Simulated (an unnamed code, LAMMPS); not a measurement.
# Liquid (K,Li)2CO3 at 1000 K (186 atoms): cost and accuracy of settings, part 3 of 3

One fixed geometry of liquid (K,Li)2CO3 at 1000 K (186 atoms) is solved on a ladder of settings. A setting counts as converged where the r.m.s. difference of forces stays under 1 % of the r.m.s. force.

unnamed code; Kohn-Sham DFT, PBE, PAW (set soft_2), plane waves.

The cell: 31 C, 93 O, 24 K and 38 Li. The network of bonds at the start is that of the classical potential that made the cell. Sampling is at Γ alone, for a cell whose shortest periodic width is 14 Å.

So far, density (g/cm³): step 11 (the reference in detail) 1.9.

## Step 12: Distances and neighbours

Bonds and neighbours are counted at the geometry of the runs.

Density 1.9 g/cm³, 14.39 Å³ an atom.

g(r), total and by pair (bins of 0.2 Å):

| r (Å) | total | O-O | O-Li | O-C | O-K | Li-Li | Li-C |
| --- | --- | --- | --- | --- | --- | --- | --- |
| 1.10 | 0.32 | 0.00 | 0.00 | 1.90 | 0.00 | 0.00 | 0.00 |
| 1.30 | 3.18 | 0.00 | 0.00 | 19.10 | 0.00 | 0.00 | 0.00 |
| 1.50 | 0.03 | 0.00 | 0.00 | 0.18 | 0.00 | 0.00 | 0.00 |
| 1.70 | 0.00 | 0.00 | 0.00 | 0.00 | 0.00 | 0.00 | 0.00 |
| 1.90 | 0.73 | 0.13 | 3.41 | 0.00 | 0.00 | 0.00 | 0.00 |
| 2.10 | 1.48 | 2.56 | 3.90 | 0.00 | 0.00 | 0.33 | 0.40 |
| 2.30 | 1.04 | 2.04 | 2.02 | 0.00 | 0.00 | 0.00 | 1.68 |
| 2.50 | 0.69 | 0.04 | 1.40 | 0.00 | 0.95 | 0.46 | 3.67 |
| 2.70 | 0.81 | 0.19 | 0.90 | 0.00 | 2.51 | 0.38 | 2.94 |
| 2.90 | 0.91 | 0.49 | 0.64 | 0.09 | 2.27 | 1.89 | 2.49 |
| 3.10 | 0.99 | 1.17 | 0.57 | 0.27 | 1.57 | 1.84 | 2.08 |
| 3.30 | 0.97 | 1.13 | 0.57 | 0.48 | 1.20 | 1.34 | 0.83 |
| 3.50 | 1.02 | 0.88 | 0.85 | 0.88 | 0.93 | 1.82 | 0.74 |
| 3.70 | 1.04 | 1.11 | 1.19 | 1.02 | 0.97 | 0.97 | 0.33 |
| 3.90 | 1.20 | 1.03 | 1.23 | 1.76 | 0.84 | 1.15 | 0.65 |
| 4.10 | 1.21 | 1.18 | 1.04 | 1.51 | 1.14 | 0.70 | 0.38 |
| 4.30 | 0.93 | 0.77 | 0.67 | 1.44 | 1.11 | 0.95 | 0.54 |
| 4.50 | 0.86 | 0.85 | 0.64 | 1.28 | 0.83 | 0.59 | 0.53 |
| 4.70 | 0.89 | 1.04 | 0.78 | 0.97 | 0.90 | 1.01 | 0.41 |
| 4.90 | 1.01 | 1.17 | 1.00 | 0.83 | 0.99 | 1.04 | 1.05 |
| 5.10 | 1.00 | 1.11 | 1.01 | 1.04 | 0.90 | 0.85 | 0.93 |
| 5.30 | 1.02 | 1.08 | 1.03 | 1.08 | 0.96 | 0.63 | 0.96 |
| 5.50 | 1.04 | 1.25 | 0.92 | 0.93 | 0.98 | 0.88 | 1.13 |
| 5.70 | 0.94 | 0.97 | 1.00 | 0.90 | 0.88 | 0.91 | 1.08 |
| 5.90 | 1.10 | 1.04 | 1.25 | 1.09 | 1.09 | 0.81 | 1.25 |
| 6.10 | 0.99 | 0.79 | 1.00 | 1.28 | 0.96 | 0.95 | 1.14 |
| 6.30 | 0.95 | 0.87 | 0.96 | 0.83 | 0.99 | 0.96 | 1.14 |
| 6.50 | 0.95 | 0.85 | 0.94 | 0.99 | 0.96 | 1.15 | 1.08 |

Bonds by pair of elements; cutoffs follow the first minimum of g(r), held within bounds set by covalent radii, and pairs that aren't listed don't count as bonded:

| pair A-B | cutoff (Å) | bonds | mean length (Å) | spread (Å) | shortest (Å) | B about A | A about B |
| --- | --- | --- | --- | --- | --- | --- | --- |
| O-Li | 2.58 | 159 | 2.15 | 0.197 | 1.82 | 1.71 | 4.18 |
| O-C | 1.73 | 93 | 1.28 | 0.055 | 1.14 | 1 | 3 |
| O-K | 3.43 | 155 | 2.94 | 0.24 | 2.48 | 1.67 | 6.46 |

The cutoff for O-Li falls short of the minimum of g(r), so counts run low and odd coordinations can be artefacts.

How many atoms have how many bonded neighbours:

| element | mean | 2 | 3 | 4 | 5 | 6 | 7 | 8 | 9 |
| --- | --- | --- | --- | --- | --- | --- | --- | --- | --- |
| C | 3 | 0 | 31 | 0 | 0 | 0 | 0 | 0 | 0 |
| K | 6.46 | 0 | 0 | 0 | 4 | 10 | 6 | 3 | 1 |
| Li | 4.18 | 0 | 6 | 20 | 11 | 1 | 0 | 0 | 0 |
| O | 4.38 | 1 | 8 | 43 | 37 | 4 | 0 | 0 | 0 |

First main peaks of g(r), for some of the pairs, lie near 2.2 Å (O-O), 2.0 Å (O-Li), 1.3 Å (O-C), 2.8 Å (O-K) and 2.4 Å (Li-C).

The surroundings of O4, which bears the longest force, nearest first, numbered as they follow in the input and with coordinates relative to it.

| atom | x | y | z | distance (Å) | bonds | Löwdin charge (e) | Fx | Fy | Fz (eV/Å) |
| --- | --- | --- | --- | --- | --- | --- | --- | --- | --- |
| O4 | 0.00 | 0.00 | 0.00 | 0.00 | 4 | -0.58 | 10.15 | -2.03 | 12.24 |
| C1 | -0.73 | 0.39 | -0.79 | 1.14 | 3 | 0.67 | -2.48 | 5.74 | -5.12 |
| O2 | -1.03 | -0.55 | -1.50 | 1.90 | 5 | -0.66 | -4.96 | -4.11 | -7.78 |
| O3 | -0.91 | 1.68 | -0.99 | 2.15 | 4 | -0.71 | -0.72 | -0.42 | -0.39 |
| Li156 | 1.08 | -1.40 | -1.23 | 2.16 | 3 | 0.80 | -0.30 | -0.36 | 0.62 |
| K136 | -1.23 | 0.38 | 2.45 | 2.77 | 6 | 0.87 | -0.36 | -0.11 | -0.06 |
| K132 | 1.98 | 1.71 | -0.99 | 2.79 | 6 | 0.87 | 0.31 | 0.22 | -0.14 |
| O27 | -2.08 | -2.41 | 0.69 | 3.26 | 4 | -0.72 | 2.37 | -0.55 | -0.26 |
| Li168 | -2.27 | -2.22 | -1.11 | 3.36 | 5 | 0.76 | 0.35 | -0.22 | 0.00 |
| C25 | -3.04 | -1.62 | 1.10 | 3.61 | 3 | 0.64 | 3.78 | -6.68 | 3.78 |

The column of bonds counts only the pairs O-Li within 2.58 Å, O-C within 1.73 Å, O-K within 3.43 Å; other neighbours, such as metal atoms beside each other in a compound, aren't counted, and periodic images can show an atom twice.

## Step 13: What came out

- free energy per atom: -566.1414 eV/atom
- pressure: 4.23 GPa
- r.m.s. force component: 2.302 eV/Å
- gap (highest filled to lowest empty level): 1.542 eV
- wall time of the 7 DFT runs: 14 min

No finished run tests a higher cutoff or a denser k-mesh on its own, so convergence there is open. Of the numerical variants, support functions low (0.24 %) stays within 1 % of the reference; cutoff 250 eV (12 %) lies over 1 %. Among the changes of functional, dispersion, potentials or spin set against this reference that can be judged, functional LDA moves the forces most, by 309 meV/Å r.m.s. (13 %). Left aside here: spin polarised (0.007 meV/Å). At 186 atoms the run with support functions low takes roughly 3.5 times the time of plane waves (whose run also made extra analyses, so the like-for-like ratio is larger), in 14 SCF cycles against 11. Differences between support functions and plane waves include what basis error the plane-wave run still has.

In the run with charge +1 (smearing 0.025 eV, spin polarised): the moment of 0.88 μB falls short of a whole electron because smearing spreads the odd electron over both spins. In the reference run: filled and empty levels are parted by 1.54 eV (at Γ alone); a semilocal functional tends to put such gaps too low. In a disordered cell it changes from sample to sample and from frame to frame.

What to keep in mind: In the spin-polarised runs the search for a state of lower energy was switched off. The force components of 2.3 eV/Å r.m.s. reflect the temperature of the frame as well as the gap between the generating potential and DFT. The pressure of 4.2 GPa is that of one thermal frame, in which the classical model's bond lengths enter as well as the volume, without the kinetic term. Charged cells carry a uniform neutralising background, with no correction for images.

Measured cost of this study's runs, whether or not they are used above (K24Li38C31O93, 186 atoms), on shared hosts:

| program | run | level | charge | k-mesh | cutoff | hardware | wall time |
| --- | --- | --- | --- | --- | --- | --- | --- |
| unnamed code | SCF and DOS | PBE | 0 | 1×1×1 | 420 eV | 8 threads of Arm Neoverse V1 | 61 s |
| unnamed code | SCF and DOS | PBE, spin-polarised | 0 | 1×1×1 | 420 eV | 8 threads of Arm Neoverse V1 | 87 s |
| unnamed code | SCF and DOS | LDA | 0 | 1×1×1 | 420 eV | 8 threads of Arm Neoverse V1 | 58 s |
| unnamed code | SCF and DOS (altered settings) | PBE | 0 | 1×1×1 | 250 eV | 8 threads of Arm Neoverse V1 | 34 s |
| unnamed code | SCF and DOS | PBE, spin-polarised | +1 | 1×1×1 | 420 eV | 8 threads of Arm Neoverse V1 | 4.5 min |
| unnamed code | SCF and DOS | PBE, low-accuracy support functions | 0 | 1×1×1 | 420 eV | 8 threads of Arm Neoverse V1 | 3.6 min |
| unnamed code | SCF and DOS | r2SCAN | 0 | 1×1×1 | 500 eV | 8 threads of Arm Neoverse V1 | 2 min |

[Hosts, paths, dates, database ids (printed as entryN), source tags and the programs' standing remarks are cut or masked in the printed files.]
